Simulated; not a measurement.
**Na3P (model cell, started as anti-ReO3 type): phonon inputs changed**

Which inputs matter for the phonons of Na3P (model cell, started as anti-ReO3 type), and which break the run?

Program: an electronic-structure code. Level of theory: DFT PBEsol, scalar-relativistic, plane waves, PAW; PAW set soft_1. Results are calculated unless marked as measured.

The structure was built from a prototype and need not be the compound's stable phase.

## (1) The structure

The structure is cubic, space group Pm-3m (No. 221). The conventional cell has a = 5.462 Å, b = 5.462 Å, c = 5.462 Å, α = 90.00°, β = 90.00°, γ = 90.00°. Nearest to P lie 6 Na at 2.73 Å. Nearest to Na lie 2 P at 2.73 Å. Farther neighbours are not listed.

## (2) Modes at Γ

The cell comes from relaxations at this level that are not shown. The zone centre comes first: it holds the modes that light can see, as far as symmetry allows. The response to a homogeneous field gives the Born charges and the dielectric tensor.

input.yaml reads:

```yaml
crystal:
  lattice:
    - [5.4616866044, 0.0, 0.0]
    - [0.0, 5.4616866044, 0.0]
    - [0.0, 0.0, 5.4616866044]
  atoms:
    - { symbol: P, position: [0.0, 0.0, 0.0] }
    - { symbol: Na, position: [0.5, 0.0, 0.0] }
    - { symbol: Na, position: [0.0, 0.5, 0.0] }
    - { symbol: Na, position: [0.0, 0.0, 0.5] }
kpoints:
  mp_grid: { grid: [10, 10, 10] }
hamiltonian:
  xc: pbesol
  pseudopotentials: { kind: paw, paw: { folder: soft_1 }, xc_functional: pbe }
scf:
  occupations: { method: fixed }
output:
  eigenvalues: true
phonons:
  method: dfpt
  dielectric: true
  rigid_motions: translations
```

The run is started by

```bash
> dft run input.yaml --threads 4 --pin off --max-ram 10240MiB --backend cpu --events-out ev --progress --plain --runs-dir out
```

Numbers of over 12 decimals in the logs are rounded to 6 here.

The log of the run:

```text
Engine: dft, aarch64-unknown-linux-gnu
Pseudopotentials: kind: paw
Pseudopotential: P, paw, valence charge 5, recommended cutoff 420 eV (normal), soft_1/P.paw
Pseudopotential: Na, paw, valence charge 9, recommended cutoff 420 eV (normal), soft_1/Na.paw
Functional definition: PBEsol
  exchange = pbesol_x
  correlation = pbesol_c
Crystal: 4 atoms, lattice volume = 162.922 Å³
Basis set: ecut = 420 eV, 3191 PW (Γ), exchange–correlation on 80×80×80 points (8 copies of the dense FFT grid, shifted against one another)
Bands: 20, of which v1, the nominal top of the filled ones, is band 16 counted from 1 (15 counted from 0)
Symmetry: 48 space group operations
k-points: 312 of 1000 (irreducible under 2 space group operations, time reversal used)
Non-local potential: P, projectors of the file, l = 0: 2, l = 1: 2, l = 2: 1
Non-local potential: Na, projectors of the file, l = 0: 3, l = 1: 2, l = 2: 1
PAW form: soft (Blöchl's): semilocal exchange-correlation on the pseudo side does not see the compensation charge
PAW frozen core: P, regenerated for the run's functional, and the local potential with it (the file was generated under x = pbe(κ = 0.804, μ = 0.219515), c = pbe(β = 0.066725))
PAW frozen core: Na, regenerated for the run's functional, and the local potential with it (the file was generated under x = pbe(κ = 0.804, μ = 0.219515), c = pbe(β = 0.066725))
PAW one-centre angular grid: P, 110 points (default); XC on 64 Gauss nodes
PAW one-centre angular grid: Na, 110 points (default); XC on 64 Gauss nodes
Initial density: superposition of atomic densities (chi_scale 0.1, normalization cell, long waves kept (reshape's long-wave potential 0.01 eV rms))
Initial wavefunctions: pseudopotential atomic-orbital guess
Functional: x = pbesol(κ = 0.804, μ = 0.123457), c = pbesol(β = 0.046)
SCF iter   1: F=—  HF=-5169.407983 eV  |F-HF|=—  |Δ(HF+E_count)|=         —  Δρ=2.42e-2  dr2=3.45e0  ethr=3.10e-3  ⟨swp⟩=5.3  Hψ=25433  notcnv=0  defer=462
preconditioner: auto → Resta (q_TF=auto, 2.080 Å⁻¹)  ε∞=2.5  [insulator: Δε(μ)=1.579 eV  Ē_g=6.718 eV  n_scr=26 (ndim 8)  ℏωp=8.2 eV  f_vac=0.090  ε∞_Penn≈2.5]
SCF iter   2: F=—  HF=-5168.525832 eV  |F-HF|=—  |Δ(HF+E_count)|=   8.82e-1  Δρ=1.05e-2  dr2=3.96e-1  ethr=3.10e-3  ⟨swp⟩=2.8  Hψ=11268  notcnv=0  defer=473
SCF iter   3: F=—  HF=-5168.445857 eV  |F-HF|=—  |Δ(HF+E_count)|=   8.00e-2  Δρ=4.47e-3  dr2=1.03e-1  ethr=1.24e-3  ⟨swp⟩=2.0  Hψ=6923  notcnv=0  defer=565
SCF iter   4: F=—  HF=-5168.431736 eV  |F-HF|=—  |Δ(HF+E_count)|=   1.41e-2  Δρ=9.26e-4  dr2=2.26e-3  ethr=3.21e-4  ⟨swp⟩=2.0  Hψ=7592  notcnv=0  defer=587
SCF iter   5: F=—  HF=-5168.433266 eV  |F-HF|=—  |Δ(HF+E_count)|=   1.53e-3  Δρ=4.42e-4  dr2=5.08e-4  ethr=7.06e-6  ⟨swp⟩=3.0  Hψ=11392  notcnv=0  defer=608
SCF iter   6: F=—  HF=-5168.433942 eV  |F-HF|=—  |Δ(HF+E_count)|=   6.76e-4  Δρ=7.07e-5  dr2=1.38e-5  ethr=1.59e-6  ⟨swp⟩=2.9  Hψ=10503  notcnv=0  defer=599
SCF iter   7: F=—  HF=-5168.433997 eV  |F-HF|=—  |Δ(HF+E_count)|=   5.53e-5  Δρ=1.51e-5  dr2=9.26e-7  ethr=4.33e-8  ⟨swp⟩=3.1  Hψ=11774  notcnv=0  defer=591
SCF iter   8: F=—  HF=-5168.434001 eV  |F-HF|=—  |Δ(HF+E_count)|=   3.30e-6  Δρ=3.17e-6  dr2=3.18e-8  ethr=2.89e-9  ⟨swp⟩=2.0  Hψ=7333  notcnv=0  defer=55
SCF iter   9: F=—  HF=-5168.434001 eV  |F-HF|=—  |Δ(HF+E_count)|=   1.78e-7  Δρ=5.03e-7  dr2=1.20e-9  ethr=9.94e-11  ⟨swp⟩=2.3  Hψ=7609  notcnv=0  defer=69
SCF iter  10: F=—  HF=-5168.434001 eV  |F-HF|=—  |Δ(HF+E_count)|=   1.97e-9  Δρ=2.20e-7  dr2=1.90e-10  ethr=1.00e-12  ⟨swp⟩=11.4  Hψ=40181  notcnv=0
SCF iter  11: F=-5168.434001 eV  HF=-5168.434001 eV  |F-HF|=1.82e-12  |Δ(HF+E_count)|=  3.64e-12  Δρ=3.69e-8  dr2=4.80e-12  ethr=1.00e-12  ⟨swp⟩=6.9  Hψ=25632  notcnv=0
SCF 1 converged in 11 iterations: F = -5168.434001 eV  dr2 = 4.80e-12
  greatest PAW one-centre occupation: 0.999 electrons in one spin orbital (limit 2), on the Na atom at site 3 (counted from 0), in its partial waves of l = 0
DFPT response loops at Γ: preconditioner auto → none (the input reference at scf.mixing.eps_inf says where Resta's filter doesn't serve); β = 0.50; Broyden in place of MSR1
── the response to a field inside a basis, on 14×14×14 k-points: an SCF that follows is theirs, and a resumed run solves both again ──
Bands: 17, of which v1, the nominal top of the filled ones, is band 16 counted from 1 (15 counted from 0)
k-points: 84 of 2744
Initial density: handed on by an earlier stage of this run
Initial wavefunctions: pseudopotential atomic-orbital guess (no wavefunctions were taken with the density)
Eigensolver: Dense (84 Hₖ)
SCF iter   1: F=—  HF=-5168.431071 eV  |F-HF|=—  |Δ(HF+E_count)|=         —  Δρ=2.33e-5  dr2=3.14e-7  ethr=1.00e-1
preconditioner: auto → Resta (q_TF=auto, 2.080 Å⁻¹)  ε∞=4.7  [insulator: Δε(μ)=0.451 eV  Ē_g=4.258 eV  n_scr=26 (ndim 8)  ℏωp=8.2 eV  f_vac=0.341  ε∞_Penn≈4.7]
SCF iter   2: F=-5168.431072 eV  HF=-5168.431071 eV  |F-HF|=3.12e-7  |Δ(HF+E_count)|=   6.56e-7  Δρ=1.24e-5  dr2=8.96e-8  ethr=9.80e-10
SCF 1 converged in 2 iterations: F = -5168.431072 eV  dr2 = 8.96e-8
  greatest PAW one-centre occupation: 0.999 electrons in one spin orbital (limit 2), on the Na atom at site 1 (counted from 0), in its partial waves of l = 0
DFPT response loops at Γ: mixed as the last ones told, above
WARN: field response: inside a basis, on 14×14×14 points, no mesh in reach settles it: take ε∞, Z* and everything formed from them with what they may err, as stated (eps_inf_uncertainty, zstar_uncertainty_e), and compare with field_mesh: kpoints on a denser kpoints.mp_grid
WARN: field response: ε∞ stands inside a basis, on 14×14×14 points; the force constants stand on the 10×10×10 k-mesh, whose period is 11.36 times the interband length at k = (0.0000, 0.0000, 0.0000), direct gap 0.512 eV, under 14: take them and everything formed from them as unconverged, and compare with a denser kpoints.mp_grid
SCF converged after 11 iterations
Free energy (F): -5168.434001 eV
Harris-Foulkes:  -5168.434001 eV  (|F-HF|=1.82e-12)
Internal energy: -5168.434001 eV  (E = F + TS)
E sigma→0 (E₀):  -5168.434001 eV
Fermi energy:    0.256780 eV
--- Per-component energies (eV) ---
  E_band       = -736.279636
  E_kinetic    = 406.935475
  E_local      = -5411.598011  (includes V_loc(G=0)·N_el)
  E_nonlocal   = 869.167395
  E_hartree    = 1950.333629
  E_xc         = -179.808988
  E_vxc        = -200.309713  (∫ρ·V_xc dr)
  E_paw        = -1393.942279  (= ΣΔE_a)
  E_vpaw       = -301.142157  (= ΣTr[D̂ρ^β])
  E_aug_tail   = 0.000054  (compensation charges beyond the density's cutoff)
  E_ewald      = -1409.731454
  E_core_change = 0.210178  (= ΣΔE_core)
  E_smearing   = -0.000000  (= −TS)
  E_closure    = -0.000000  (closes the sum)
  Σ components = -5168.434001   (vs F -5168.434001, Δ=0.00e0)
--- Band table (eV; the first three rows and the last of 312) ---
  k-point 0: bands = [... 12 lower, -7.6195, 0.0821, 0.0821, 0.0821, 0.5946, 4.1288, 4.1288, 6.0811]
  k-point 1: bands = [... 12 lower, -7.6113, -0.1290, 0.0909, 0.0909, 0.8042, 4.1116, 4.1805, 5.8980]
  k-point 2: bands = [... 12 lower, -7.5894, -0.4574, 0.1145, 0.1145, 1.1491, 3.9494, 4.3351, 5.5403]
  k-point 311: bands = [... 12 lower, -7.3647, -0.4797, -0.4797, -0.4797, 2.7874, 2.7874, 2.7874, 3.8274]
--- Phonons (Γ-DFPT): 3 representative perturbations + reference, on 312 of 1000 k-points (Σ response iterations 9) ---
  k mesh reduced under 2 symmetry operations, with k and −k counted as one. Each operation leaves every solved perturbation unchanged. A smaller set is not considered because the run solves the response to a homogeneous field
  ASR residual: 5.842e-5 → 0.000e0 eV/Å²; symmetrization residual: 1.622e-5 eV/Å²
  ASR residual per site (eV/Å²): 4.61e-5 5.84e-5 5.84e-5 5.84e-5
  Γ frequencies (cm⁻¹): 0.00 0.00 0.00 71.54 71.54 71.54 111.82 111.82 111.82 296.71 296.71 296.71
  ε∞ (high-frequency dielectric tensor):
        5.795896     0.000000     0.000000
        0.000000     5.795896     0.000000
        0.000000     0.000000     5.795896
  ε⁰ (static dielectric tensor: ions relaxed, cell fixed):
        6.836470     0.000000     0.000000
        0.000000     6.836470     0.000000
        0.000000     0.000000     6.836470
  ε⁰ − ε∞ (ionic part):
        1.040575     0.000000     0.000000
        0.000000     1.040575     0.000000
        0.000000     0.000000     1.040575
  softest optical mode at Γ: 71.54 cm⁻¹; the repairs (sum rule, projections) moved no ω² at Γ by more than (1.73 cm⁻¹)²
  Born effective charges Z* (e; rows j = field, columns β = displacement):
    site 0:
        -1.93969   -0.00000    0.00000
        -0.00000   -1.93969    0.00000
        -0.00000   -0.00000   -1.93969
    site 1:
         1.35939    0.00000   -0.00000
        -0.00000    0.29015    0.00000
         0.00000    0.00000    0.29015
    site 2:
         0.29015    0.00000   -0.00000
         0.00000    1.35939    0.00000
         0.00000    0.00000    0.29015
    site 3:
         0.29015   -0.00000   -0.00000
         0.00000    0.29015    0.00000
         0.00000    0.00000    1.35939
  Z* charge neutrality: 1.092e-3 e pre-enforcement
  solved inside a basis spanned on kpoints, on 14×14×14 k-points, which do not settle them: ε∞ is read to err by 5.5e-2, Z* by 2.3e-2 e (field_mesh: kpoints solves on kpoints); Z* is corrected for what the basis lacks
  optical modes at Γ without the LO–TO term, one row a degenerate level:
      ω (cm⁻¹)  modes    IR ((D/Å)²/amu)
         71.54      3             0.0000
        111.82      3             1.0787
        296.71      3            13.3988
  optical modes at Γ + LO–TO along q̂ = [1.0000, 0.0000, 0.0000]:
      ω (cm⁻¹)  modes    IR ((D/Å)²/amu)
         71.54      3             0.0000
        111.82      2             0.7192
        114.98      1             0.2789
        296.71      2             8.9325
        313.41      1             4.5470
  optical modes at Γ + LO–TO along q̂ = [0.0000, 1.0000, 0.0000]:
      ω (cm⁻¹)  modes    IR ((D/Å)²/amu)
         71.54      3             0.0000
        111.82      2             0.7192
        114.98      1             0.2789
        296.71      2             8.9325
        313.41      1             4.5470
  optical modes at Γ + LO–TO along q̂ = [0.0000, 0.0000, 1.0000]:
      ω (cm⁻¹)  modes    IR ((D/Å)²/amu)
         71.54      3             0.0000
        111.82      2             0.7192
        114.98      1             0.2789
        296.71      2             8.9325
        313.41      1             4.5470
```

It took 1.9 min on 4 threads of Arm Neoverse V2, shared host; peak memory 3.5 GiB.

This step gave:

```yaml
gap_on_the_k_mesh: 0.3378 eV
volume_per_atom: 40.73 Å³
sum_rule_residual_before_enforcement: 5.84e-5 eV/Å²
miss_of_the_charge_sum_rule: 0.001092 e
estimated_error_of_the_dielectric_tensor: 0.05468
estimated_error_of_the_born_charges: 0.02313 e
point_group: m-3m
highest_optical_mode_at_the_zone_centre_no_lo_to_term: 296.7 cm⁻¹
lowest_optical_zone_centre_mode: 71.54 cm⁻¹
mean_high_frequency_dielectric_constant: 5.796
largest_born_charge_third_of_the_trace: -1.940 e
mean_static_dielectric_constant: 6.837
top_of_the_zone_centre_spectrum_with_the_field: 313.4 cm⁻¹
```

Without the LO-TO term. Patterns of degenerate modes are one choice out of their space. Modes at Γ, with each element's share of the kinetic energy:

```csv
mode,frequency (cm⁻¹),symmetry,P %,Na %
1,0.0,acoustic,31,69
2,0.0,acoustic,31,69
3,0.0,acoustic,31,69
4,71.5,T2u,0,100
5,71.5,T2u,0,100
6,71.5,T2u,0,100
7,111.8,T1u,28,72
8,111.8,T1u,28,72
9,111.8,T1u,28,72
10,296.7,T1u,41,59
11,296.7,T1u,41,59
12,296.7,T1u,41,59
```

Displacements in mode 6 (71.5 cm⁻¹), the largest set to 1:
```
P1   0.00  0.00  0.00
Na2  0.00  0.00  1.00
Na3  0.04  0.00 -1.00
Na4 -0.04  0.00  0.00
```

Displacements in mode 11 (296.7 cm⁻¹), the largest set to 1:
```
P1   0.00 -0.01 -0.72
Na2  0.00  0.00 -0.01
Na3  0.00  0.01 -0.01
Na4  0.00  0.00  1.00
```

Before it was imposed, the acoustic sum rule was missed by 5.8e-5 eV/Å² and the charge sum rule by 0.0011 e. Small misses are needed for a sound result but don't prove that mesh and cutoff are converged. The lowest optical mode is real, 71.5 cm⁻¹.

The log warns of the k mesh: “the force constants stand on the 10×10×10 k-mesh, whose period is 11.36 times the interband length at k = (0.0000, 0.0000, 0.0000), direct gap 0.512 eV, under 14: take them and everything formed from them as unconverged”.

## (3) Phonons on a q mesh

Stability and thermal properties need the whole zone. Linear response on a 2×2×2 q mesh gives force constants as far as a supercell of that size would, and the tensors from the zone-centre run are typed in so that the long-range dipole term is interpolated apart.

input.yaml, the sections that differ from step 2:

```yaml
phonons:
  method: dfpt
  qmesh: [2, 2, 2]
  temperatures: { t_max: 1000, t_step: 50 }
  qpath:
    path:
      - [[0.0, 0.0, 0.0], [0.0, 0.5, 0.0], [0.5, 0.5, 0.0], [0.0, 0.0, 0.0], [0.5, 0.5, 0.5], [0.0, 0.5, 0.0]]
      - [[0.5, 0.5, 0.5], [0.5, 0.5, 0.0]]
    npoints: 10
  non_analytic_term:
    high_frequency_dielectric_tensor: [[5.7959, 0.0, 0.0], [0.0, 5.7959, 0.0], [0.0, 0.0, 5.7959]]
    born_effective_charges:
      - { species: P, tensor: [[-1.9397, 0.0, 0.0], [0.0, -1.9397, 0.0], [0.0, 0.0, -1.9397]] }
      - { species: Na, tensor: [[1.3594, 0.0, 0.0], [0.0, 0.2902, 0.0], [0.0, 0.0, 0.2902]] }
      - { species: Na, tensor: [[0.2902, 0.0, 0.0], [0.0, 1.3594, 0.0], [0.0, 0.0, 0.2902]] }
      - { species: Na, tensor: [[0.2902, 0.0, 0.0], [0.0, 0.2902, 0.0], [0.0, 0.0, 1.3594]] }
    source: "zone-centre run at this cell"
# crystal, kpoints, hamiltonian, scf, output: as in step 2
```

The log of the run:

```text
[...]
Crystal: 4 atoms, lattice volume = 162.922 Å³
Basis set: ecut = 420 eV, 3191 PW (Γ), exchange–correlation on 80×80×80 points (8 copies of the dense FFT grid, shifted against one another)
Bands: 20, of which v1, the nominal top of the filled ones, is band 16 counted from 1 (15 counted from 0)
Symmetry: 48 space group operations
k-points: 56 of 1000
[...]
SCF iter   1: F=—  HF=-5169.407979 eV  |F-HF|=—  |Δ(HF+E_count)|=         —  Δρ=2.42e-2  dr2=3.45e0  ethr=3.10e-3  ⟨swp⟩=5.3  Hψ=4619  notcnv=0  defer=77
[...]
SCF iter  11: F=-5168.434001 eV  HF=-5168.434001 eV  |F-HF|=1.82e-12  |Δ(HF+E_count)|=  9.09e-12  Δρ=2.42e-8  dr2=2.10e-12  ethr=1.00e-12  ⟨swp⟩=8.5  Hψ=7048  notcnv=0
SCF 1 converged in 11 iterations: F = -5168.434001 eV  dr2 = 2.10e-12
[...]
NSCF: frozen V_eff on 56 k-points
[...]
DFPT response loops at q = (0, 0, 0) (fractional): preconditioner auto → none (the input reference at scf.mixing.eps_inf says where Resta's filter doesn't serve); β = 0.50; Broyden in place of MSR1
[...]
SCF converged after 11 iterations
Free energy (F): -5168.434001 eV
[...]
Internal energy: -5168.434001 eV  (E = F + TS)
E sigma→0 (E₀):  -5168.434001 eV
Fermi energy:    0.256780 eV
[...]
--- Band table (eV; the first three rows and the last of 56) ---
  k-point 0: bands = [... 12 lower, -7.6195, 0.0821, 0.0821, 0.0821, 0.5946, 4.1288, 4.1288, 6.0811]
  k-point 1: bands = [... 12 lower, -7.6113, -0.1290, 0.0909, 0.0909, 0.8042, 4.1116, 4.1805, 5.8980]
  k-point 2: bands = [... 12 lower, -7.5894, -0.4574, 0.1145, 0.1145, 1.1491, 3.9494, 4.3351, 5.5403]
  k-point 55: bands = [... 12 lower, -7.3647, -0.4797, -0.4797, -0.4797, 2.7874, 2.7874, 2.7874, 3.8274]
--- Phonons (Γ-DFPT): 3 representative perturbations + reference (Σ response iterations 9) ---
  ASR residual: 3.760e-5 → 0.000e0 eV/Å²; symmetrization residual: 1.150e-6 eV/Å²
  ASR residual per site (eV/Å²): 3.25e-5 3.76e-5 3.76e-5 3.76e-5
[...]
--- Phonons (arbitrary-q DFPT): 4 irreducible q on the 2×2×2 mesh ---
  q = [0.0000, 0.0000, 0.0000] (star 1, of the zone-centre solve; hermiticity 5.04e-7, symmetrization 6.85e-12): -0.00 -0.00 -0.00 71.54 71.54 71.54 111.82 111.82 111.82 296.71 296.71 296.71
  q = [0.0000, 0.0000, -0.5000] (star 3, 7 solved perturbations in 1332 linear systems a pass and spin channel, the states on 216 of 1000 k-point pairs; hermiticity 8.61e-7, symmetrization 1.44e-12): 30.04 30.04 77.25 77.66 85.67 85.67 98.07 98.07 222.18 243.79 295.93 295.93
[...]
sum rule: each row above includes the acoustic sum rule's correction from the zone centre's row sums; it moved no ω² by more than (0.67 cm⁻¹)²
  mesh force constants: q→R imaginary residual 2.11e-46; ASR residual 3.760e-5 → 0.000e0 eV/Å²; symmetrization residual 1.998e-15 eV/Å²
  interpolated dispersion: 63 rows × 12 modes
  density of states and harmonic sums: on the 12×12×12 q-mesh, interpolated from the force constants of a 2×2×2 supercell (with the dipole–dipole term of supplied tensors)
  largest difference from the sums on the solved wave vectors: F 3.38e-2 eV, S 6.59e-5 and C_V 3.21e-5 eV/K
  zero-point energy: 0.105794 eV/cell   skipped modes (ω ≤ 0): 3   left out of the sums: 1.45e-4 of the cell's modes: C_V's classical limit lies that fraction below 3 k_B per atom; for a crystal, a wire or a layer, F and S can be off by more, and a phonons.interpolated_qmesh denser along its periods is the remedy for the sampling
```

Run time: 3.3 min. Hardware: 4 threads; peak memory 1.7 GiB.

This step gave:

```
sum-rule residual before enforcement                    : 3.76e-5 eV/Å²
lowest frequency on the path                            : 0 cm⁻¹
highest frequency on the path or at a solved wavevector : 313.4 cm⁻¹
mean frequency                                          : 142.2 cm⁻¹
Debye temperature (second moment)                       : 312 K
logarithmic mean frequency                              : 113.8 cm⁻¹
lowest mode on the q mesh (acoustic modes at Γ apart)   : 17.52 cm⁻¹
zero-point energy per atom                              : 26.45 meV
heat capacity at 300 K                                  : 23.68 J/(mol atoms K)
vibrational entropy at 300 K                            : 40.70 J/(mol atoms K)
```

Frequencies (cm⁻¹) solved at each irreducible wavevector; negative means imaginary. Frequencies by wavevector, by row:

```csv
q in reciprocal lattice units,star,mode 1,mode 2,mode 3,mode 4,mode 10,mode 11,mode 12
0 0 0,1,0,0,0,71.5,296.7,296.7,296.7
0 0 -0.5,3,30,30,77.2,77.7,243.8,295.9,295.9
0 -0.5 -0.5,3,19.4,59.8,77.6,77.6,226.1,248.2,295.3
-0.5 -0.5 -0.5,1,17.5,17.5,17.5,132.1,226,226,252.5
```

Symmetry leaves 4 wavevectors to solve. The lowest mode among them, the acoustic zeros apart, lies at q = (-0.5, -0.5, -0.5) and is real, 17.5 cm⁻¹.

[end of part 1 of 2]

[Logs are printed without paths, hosts, clocks, repeated set-up lines and the standing remarks that a program may print on its own settings, such as how far it seeks lower states.]

[Hosts, paths, dates, database ids (printed as entryN), source tags and the programs' standing remarks are cut or masked in the printed files.]
